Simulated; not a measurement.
## A low-energy model for VF3 (honeycomb trihalide sheet): bands, U and J

How strongly is the local Coulomb interaction screened in VF3 (honeycomb trihalide sheet)?

Method: non-magnetic LDA, then constrained RPA, plane waves, PAW.

### Step 1. The structure

The cell holds 8 atoms: 2 V and 6 F. Its edges and angles: a = 4.573 Å, b = 4.573 Å, c = 28.224 Å, α = 90.0°, β = 90.0°, γ = 120.0°. Vacuum lies along c.

As a file:

```cif
data_structure
_symmetry_space_group_name_H-M 'P 1'
_symmetry_Int_Tables_number 1
_cell_length_a 4.5727
_cell_length_b 4.5727
_cell_length_c 28.2240
_cell_angle_alpha 90.000
_cell_angle_beta 90.000
_cell_angle_gamma 120.000
_cell_volume 511.08
loop_
_atom_site_label
_atom_site_type_symbol
_atom_site_fract_x
_atom_site_fract_y
_atom_site_fract_z
_atom_site_occupancy
V1 V 0.33333 0.66667 0.32263 1
V2 V 0.66667 0.33333 0.32263 1
F3 F 0.32592 0.00000 0.36231 1
F4 F 0.00000 0.32592 0.36231 1
F5 F 0.67408 0.67408 0.36231 1
F6 F 0.67408 0.00000 0.28296 1
F7 F 0.00000 0.67408 0.28296 1
F8 F 0.32592 0.32592 0.28296 1
```

The structure was relaxed with LDA. The structure was generated from a model, not taken from a measurement. The runs that relaxed it are not among those shown. The program's search for lower electronic states was switched off, so nothing shows that the state found is the lowest. The default PAW set here is soft_2. Its files were made with PBE. The Coulomb interaction is cut off across the vacuum.

### Step 2. LDA bands and orbital weights

This step: DFT, LDA, plane waves, PAW.

Contents of input.yaml:

```yaml
crystal:
  lattice:
    - [3.7335704, -1.8667852, -1.8667852]
    - [-1.8667852, 3.7335704, -1.8667852]
    - [16.295134, 16.295134, 16.295134]
  atoms:
    - { symbol: V, position: [0.3333333333, 0.6666666667, 0.32263322] }
    - { symbol: V, position: [0.6666666667, 0.3333333333, 0.32263322] }
    - { symbol: F, position: [0.3259161511, 0.0, 0.3623062109] }
    - { symbol: F, position: [0.0, 0.3259161511, 0.3623062109] }
    - { symbol: F, position: [0.6740838489, 0.6740838489, 0.3623062109] }
    - { symbol: F, position: [0.6740838489, 0.0, 0.2829602291] }
    - { symbol: F, position: [0.0, 0.6740838489, 0.2829602291] }
    - { symbol: F, position: [0.3259161511, 0.3259161511, 0.2829602291] }
  periodic: [true, true, false]
kpoints:
  mp_grid: { grid: [6, 6, 1] }
  band_path:
    path:
      - [0.0, 0.0, 0.0]
      - [0.5, 0.0, 0.0]
      - [0.33333333, 0.33333333, 0.0]
      - [0.0, 0.0, 0.0]
    npoints: 10
hamiltonian:
  xc: lda
scf:
  occupations: { method: gaussian, width: 0.08 }
  n_extra_bands: 24
  max_iter: 150
  lower_state_search: "off"
output:
  eigenvalues: true
  forces: true
  stress: true
  fatbands: true
  write_density: true
  write_potential: true
  elf: true
  volumetric_format: npy
```

Command:

```bash
> dft run input.yaml --threads 4 --pin off --max-ram 14745MiB --backend cpu --events-out ev --progress --plain --runs-dir out
```

Numbers of over 12 decimals in the logs are rounded to 6 here.

The program printed:

```text
scf.n_extra_bands = 24 over 34 filled bands (N_el = 68.0): the run solves 58 bands
Engine: dft, aarch64-unknown-linux-gnu
Pseudopotentials: kind: paw
Pseudopotential: V, paw, valence charge 13, recommended cutoff 420 eV (normal), V.paw
Pseudopotential: F, paw, valence charge 7, recommended cutoff 420 eV (normal), F.paw
Functional definition: SPW92
  exchange = slater_x
  correlation = pw_c
Crystal: 8 atoms, lattice volume = 511.080 Å³
Basis set: ecut = 420 eV, 10073 PW (Γ)
Bands: 58, of which v1, the nominal top of the filled ones, is band 34 counted from 1 (33 counted from 0)
Symmetry: 12 space group operations
Space group: P-31m (ITA 162), of the structure as read, at distance tolerance 8.0e-5 Å
k-points: 7 of 36
Non-local potential: V, projectors of the file, l = 0: 3, l = 1: 2, l = 2: 3, l = 3: 1
Non-local potential: F, projectors of the file, l = 0: 2, l = 1: 2, l = 2: 1
PAW form: soft (Blöchl's): semilocal exchange-correlation on the pseudo side does not see the compensation charge
PAW frozen core: V, regenerated for the run's functional, and the local potential with it (the file was generated under x = pbe(κ = 0.804, μ = 0.219515), c = pbe(β = 0.066725))
PAW frozen core: F, regenerated for the run's functional, and the local potential with it (the file was generated under x = pbe(κ = 0.804, μ = 0.219515), c = pbe(β = 0.066725))
PAW one-centre angular grid: V, 590 points (default); XC on 64 Gauss nodes
PAW one-centre angular grid: F, 110 points (default); XC on 64 Gauss nodes
Initial density: superposition of atomic densities (neutral atoms: chi_scale 0, normalization atom), corrected by the library's trained network
Initial wavefunctions: pseudopotential atomic-orbital guess
Functional: x = slater, c = lda
SCF iter   1: F=—  HF=-10487.738252 eV  |F-HF|=—  |Δ(HF+E_count)|=         —  Δρ=9.93e-3  dr2=3.28e-1  ethr=1.77e-3  ⟨swp⟩=9.9  Hψ=2567  notcnv=0  defer=68
preconditioner: auto → LDOS  [metal: Δε(μ)=0.047 eV  Ē_g=16.727 eV  σ=0.080 eV  W_gap=0.30  n_scr=82 (ndim 8)  ℏωp=11.8 eV  f_vac=0.819  D(μ)=9.98/eV (n_scr^D=70)  β→1.0]
SCF iter   2: F=—  HF=-10487.667576 eV  |F-HF|=—  |Δ(HF+E_count)|=   7.07e-2  Δρ=6.10e-3  dr2=8.14e-2  ethr=4.82e-4  ⟨swp⟩=3.1  Hψ=945  notcnv=0  defer=112
SCF iter   3: F=—  HF=-10487.646294 eV  |F-HF|=—  |Δ(HF+E_count)|=   2.13e-2  Δρ=1.65e-3  dr2=1.19e-2  ethr=1.20e-4  ⟨swp⟩=2.9  Hψ=650  notcnv=0  defer=112
SCF iter   4: F=—  HF=-10487.645604 eV  |F-HF|=—  |Δ(HF+E_count)|=   6.90e-4  Δρ=7.84e-4  dr2=3.43e-3  ethr=1.75e-5  ⟨swp⟩=3.0  Hψ=565  notcnv=0  defer=112
SCF iter   5: F=—  HF=-10487.645490 eV  |F-HF|=—  |Δ(HF+E_count)|=   1.14e-4  Δρ=4.29e-4  dr2=1.03e-3  ethr=5.05e-6  ⟨swp⟩=2.1  Hψ=461  notcnv=0  defer=112
SCF iter   6: F=—  HF=-10487.645503 eV  |F-HF|=—  |Δ(HF+E_count)|=   1.33e-5  Δρ=1.44e-4  dr2=6.13e-5  ethr=1.52e-6  ⟨swp⟩=2.4  Hψ=424  notcnv=0  defer=112
SCF iter   7: F=—  HF=-10487.645927 eV  |F-HF|=—  |Δ(HF+E_count)|=   4.24e-4  Δρ=5.65e-5  dr2=9.04e-6  ethr=9.01e-8  ⟨swp⟩=3.0  Hψ=706  notcnv=0  defer=112
SCF iter   8: F=—  HF=-10487.645955 eV  |F-HF|=—  |Δ(HF+E_count)|=   2.72e-5  Δρ=2.38e-5  dr2=1.65e-6  ethr=1.33e-8  ⟨swp⟩=3.1  Hψ=612  notcnv=0  defer=112
SCF iter   9: F=-10487.645966 eV  HF=-10487.645965 eV  |F-HF|=7.75e-7  |Δ(HF+E_count)|=   1.08e-5  Δρ=4.48e-6  dr2=3.34e-8  ethr=1.47e-10  ⟨swp⟩=37.1  Hψ=5652  notcnv=0
SCF 1 converged in 9 iterations: F = -10487.645966 eV  dr2 = 3.34e-8
  greatest PAW one-centre occupation: 1.000 electrons in one spin orbital (limit 2), on the V atom at site 1 (counted from 0), in its partial waves of l = 0
NSCF: frozen V_eff on 31 k-points
WARN: The output density's exchange-correlation potential varies sharply where the density is thin. Do not read a vacuum level from v_tot or v_xc, or from such a field of the output density. On a cell that repeats whose density bears no net charge and no dipole along the vacuum's axis use v_es (v_loc + v_h of the components); under efield.dipole_correction with no amplitude use v_es + v_field, which holds any externa [...]
SCF converged after 9 iterations
Free energy (F): -10487.645966 eV
Harris-Foulkes:  -10487.645965 eV  (|F-HF|=7.75e-7)
Internal energy: -10487.615040 eV  (E = F + TS)
E sigma→0 (E₀):  -10487.630503 eV
Entropy (-TS):   -0.030926 eV (-3.866 meV/atom)
Fermi energy:    -6.418404 eV
--- Per-component energies (eV) ---
  E_band       = -1677.447461
  E_kinetic    = 1901.792014
  E_local      = -142825.621461  (includes V_loc(G=0)·N_el)
  E_nonlocal   = 369.902602
  E_hartree    = 70301.109929
  E_xc         = -723.750395
  E_vxc        = -931.796856  (∫ρ·V_xc dr)
  E_paw        = -3245.249562  (= ΣΔE_a)
  E_vpaw       = -793.964463  (= ΣTr[D̂ρ^β])
  E_aug_tail   = 0.012716  (compensation charges beyond the density's cutoff)
  E_ewald      = 63732.817307
  E_core_change = 1.371810  (= ΣΔE_core)
  E_smearing   = -0.030926  (= −TS)
  E_closure    = 0.000000  (closes the sum)
  Σ components = -10487.645966   (vs F -10487.645966, Δ=0.00e0)
--- Forces (eV/Å), atoms counted from 1 ---
  atom   1  V      0.00000000     0.00000000    -0.00000000
  atom   2  V     -0.00000000     0.00000000     0.00000000
  atom   3  F      0.01016389    -0.00110903    -0.00110903
  atom   4  F     -0.00110903     0.01016389    -0.00110903
  atom   5  F     -0.00110903    -0.00110903     0.01016389
  atom   6  F     -0.01016389     0.00110903     0.00110903
  atom   7  F      0.00110903    -0.01016389     0.00110903
  atom   8  F      0.00110903     0.00110903    -0.01016389
  max |Σ_I F_I| component: 1.73e-17 eV/Å
--- 2D stress c σ (N/m, compression-positive) ---
       -0.004337       0.002169       0.002169
        0.002169      -0.004337       0.002169
        0.002169       0.002169      -0.004337
  P = ½ c Tr σ = -0.0065 N/m
--- Band table (eV; the first three rows and the last of 7) ---
  k-point 0: bands = [... 30 lower, -10.8858, -10.8858, -6.1632, -6.1632, -6.0715, -5.5373, -5.5373, -5.4500, ... 20 higher]
  k-point 1: bands = [... 30 lower, -11.1325, -10.9558, -6.3745, -6.2691, -6.1900, -5.4627, -5.4041, -5.2861, ... 20 higher]
  k-point 2: bands = [... 30 lower, -11.1706, -11.0357, -6.7422, -6.4334, -6.3508, -5.3583, -5.2596, -5.0056, ... 20 higher]
  k-point 6: bands = [... 30 lower, -11.2027, -11.2027, -6.7653, -6.7118, -6.7118, -5.0587, -5.0587, -5.0483, ... 20 higher]
  ° read free of the cell's end (the report's vacuum.weakly_bound_levels)
```

The job ended after 21 s (4 threads of Arm Neoverse V1, shared host; peak memory 1.1 GiB; 83 s of CPU time).

Electronic bands along the path, in eV, zero at the Fermi level:

```csv
point,band 31,band 32,band 33,band 34,band 35,band 36,band 37,band 38
Γ,-4.47,-4.47,0.26,0.26,0.35,0.88,0.88,0.97
halfway,-4.74,-4.58,-0.14,0.06,0.14,1.01,1.09,1.28
M,-4.76,-4.66,-0.51,-0.08,0.00,1.10,1.21,1.53
halfway,-4.74,-4.73,-0.45,-0.19,-0.12,1.21,1.28,1.49
K,-4.78,-4.78,-0.35,-0.29,-0.29,1.36,1.36,1.37
halfway,-4.79,-4.64,-0.15,-0.09,0.10,1.04,1.22,1.28
Γ,-4.47,-4.47,0.26,0.26,0.35,0.88,0.88,0.97
```

Of the projections kept (V 3d, F 2p), the largest for each band there; the rest of the weight can lie on other orbitals:

```csv
point,band 31,band 32,band 33,band 34,band 35,band 36,band 37,band 38
Γ,F 2p 0.99,F 2p 0.99,V 3d 0.89,V 3d 0.89,V 3d 0.79,V 3d 0.83,V 3d 0.83,V 3d 0.94
M,F 2p 0.98,F 2p 0.99,V 3d 0.83,V 3d 0.78,V 3d 0.87,V 3d 0.92,V 3d 0.86,V 3d 0.90
K,F 2p 0.96,F 2p 0.96,V 3d 0.77,V 3d 0.87,V 3d 0.87,V 3d 0.86,V 3d 0.86,V 3d 0.96
Γ,F 2p 0.99,F 2p 0.99,V 3d 0.89,V 3d 0.89,V 3d 0.79,V 3d 0.83,V 3d 0.83,V 3d 0.94
```

Electrostatic potential energy in the ca plane at fractional y = 0.326, with atoms of V and F within 0.2 Å of it. With pseudopotentials it is smooth inside the atoms' cores, unlike the true potential.

Ten even steps from '0' (-39 eV) to '9' (0 eV), each cell a mean:
```
99999999999999999999988774003999999999999999
99999999999999999999986335458999999999999999
99999999999999999999861001589999999999999999
99999999999999999999840110489999999999999999
99999999999999999999850000489999999999999999
99999999999999999999863113789999999999999999
99999999999999999997214657899999999999999999
99999999999999999993002788999999999999999999
99999999999999999993003888999999999999999999
99999999999999999998447888889999999999999999
99999999999999999999998886115999999999999999
99999999999999999999998882001899999999999999
```
Columns run along c (16.0 Å, from fractional 0.02 to 0.59 of the cell; values clipped at the 3rd and 97th percentile), rows up along a (4.6 Å). Atoms in or near the plane, at fractional coordinates: V at (0.32, 0.67), F at (0.36, 0.00), F at (0.28, 0.33).

Valence density in the ca plane at fractional y = 0.326, with atoms of V and F within 0.2 Å of it. It is the smooth field of the valence electrons, not physical close to the nuclei.

Values in units of 1e0 e/Å³, 7 rows by 16 columns, each cell a mean:
```
0.0 0.0 0.0 0.0 0.0 0.0 0.0 0.1 0.3 3.1 1.5 0.0 0.0 0.0 0.0 0.0
0.0 0.0 0.0 0.0 0.0 0.0 0.0 0.2 4.7 1.6 0.1 0.0 0.0 0.0 0.0 0.0
0.0 0.0 0.0 0.0 0.0 0.0 0.0 0.3 7.9 2.6 0.1 0.0 0.0 0.0 0.0 0.0
0.0 0.0 0.0 0.0 0.0 0.0 0.1 1.4 1.2 0.4 0.1 0.0 0.0 0.0 0.0 0.0
0.0 0.0 0.0 0.0 0.0 0.0 0.2 7.1 1.2 0.1 0.0 0.0 0.0 0.0 0.0 0.0
0.0 0.0 0.0 0.0 0.0 0.0 0.1 2.0 0.5 0.5 0.2 0.0 0.0 0.0 0.0 0.0
0.0 0.0 0.0 0.0 0.0 0.0 0.0 0.1 0.2 4.8 2.4 0.0 0.0 0.0 0.0 0.0
```
Columns run along c (16.0 Å, from fractional 0.02 to 0.59 of the cell), rows up along a (4.6 Å). Atoms in or near the plane, at fractional coordinates: V at (0.32, 0.67), F at (0.36, 0.00), F at (0.28, 0.33).

(Continued in part 2 of 2.)

[Paths, hosts, dates, memory and timing lines, banners, echoed tables and standing remarks are left out of the program output.]

[Logs are printed without paths, hosts, clocks, repeated set-up lines and the standing remarks that a program may print on its own settings, such as how far it seeks lower states.]

[Runs of the session that timed out or met a known fault of the program may be left out.]

[Hosts, paths, dates, database ids (printed as entryN), source tags and the programs' standing remarks are cut or masked in the printed files.]
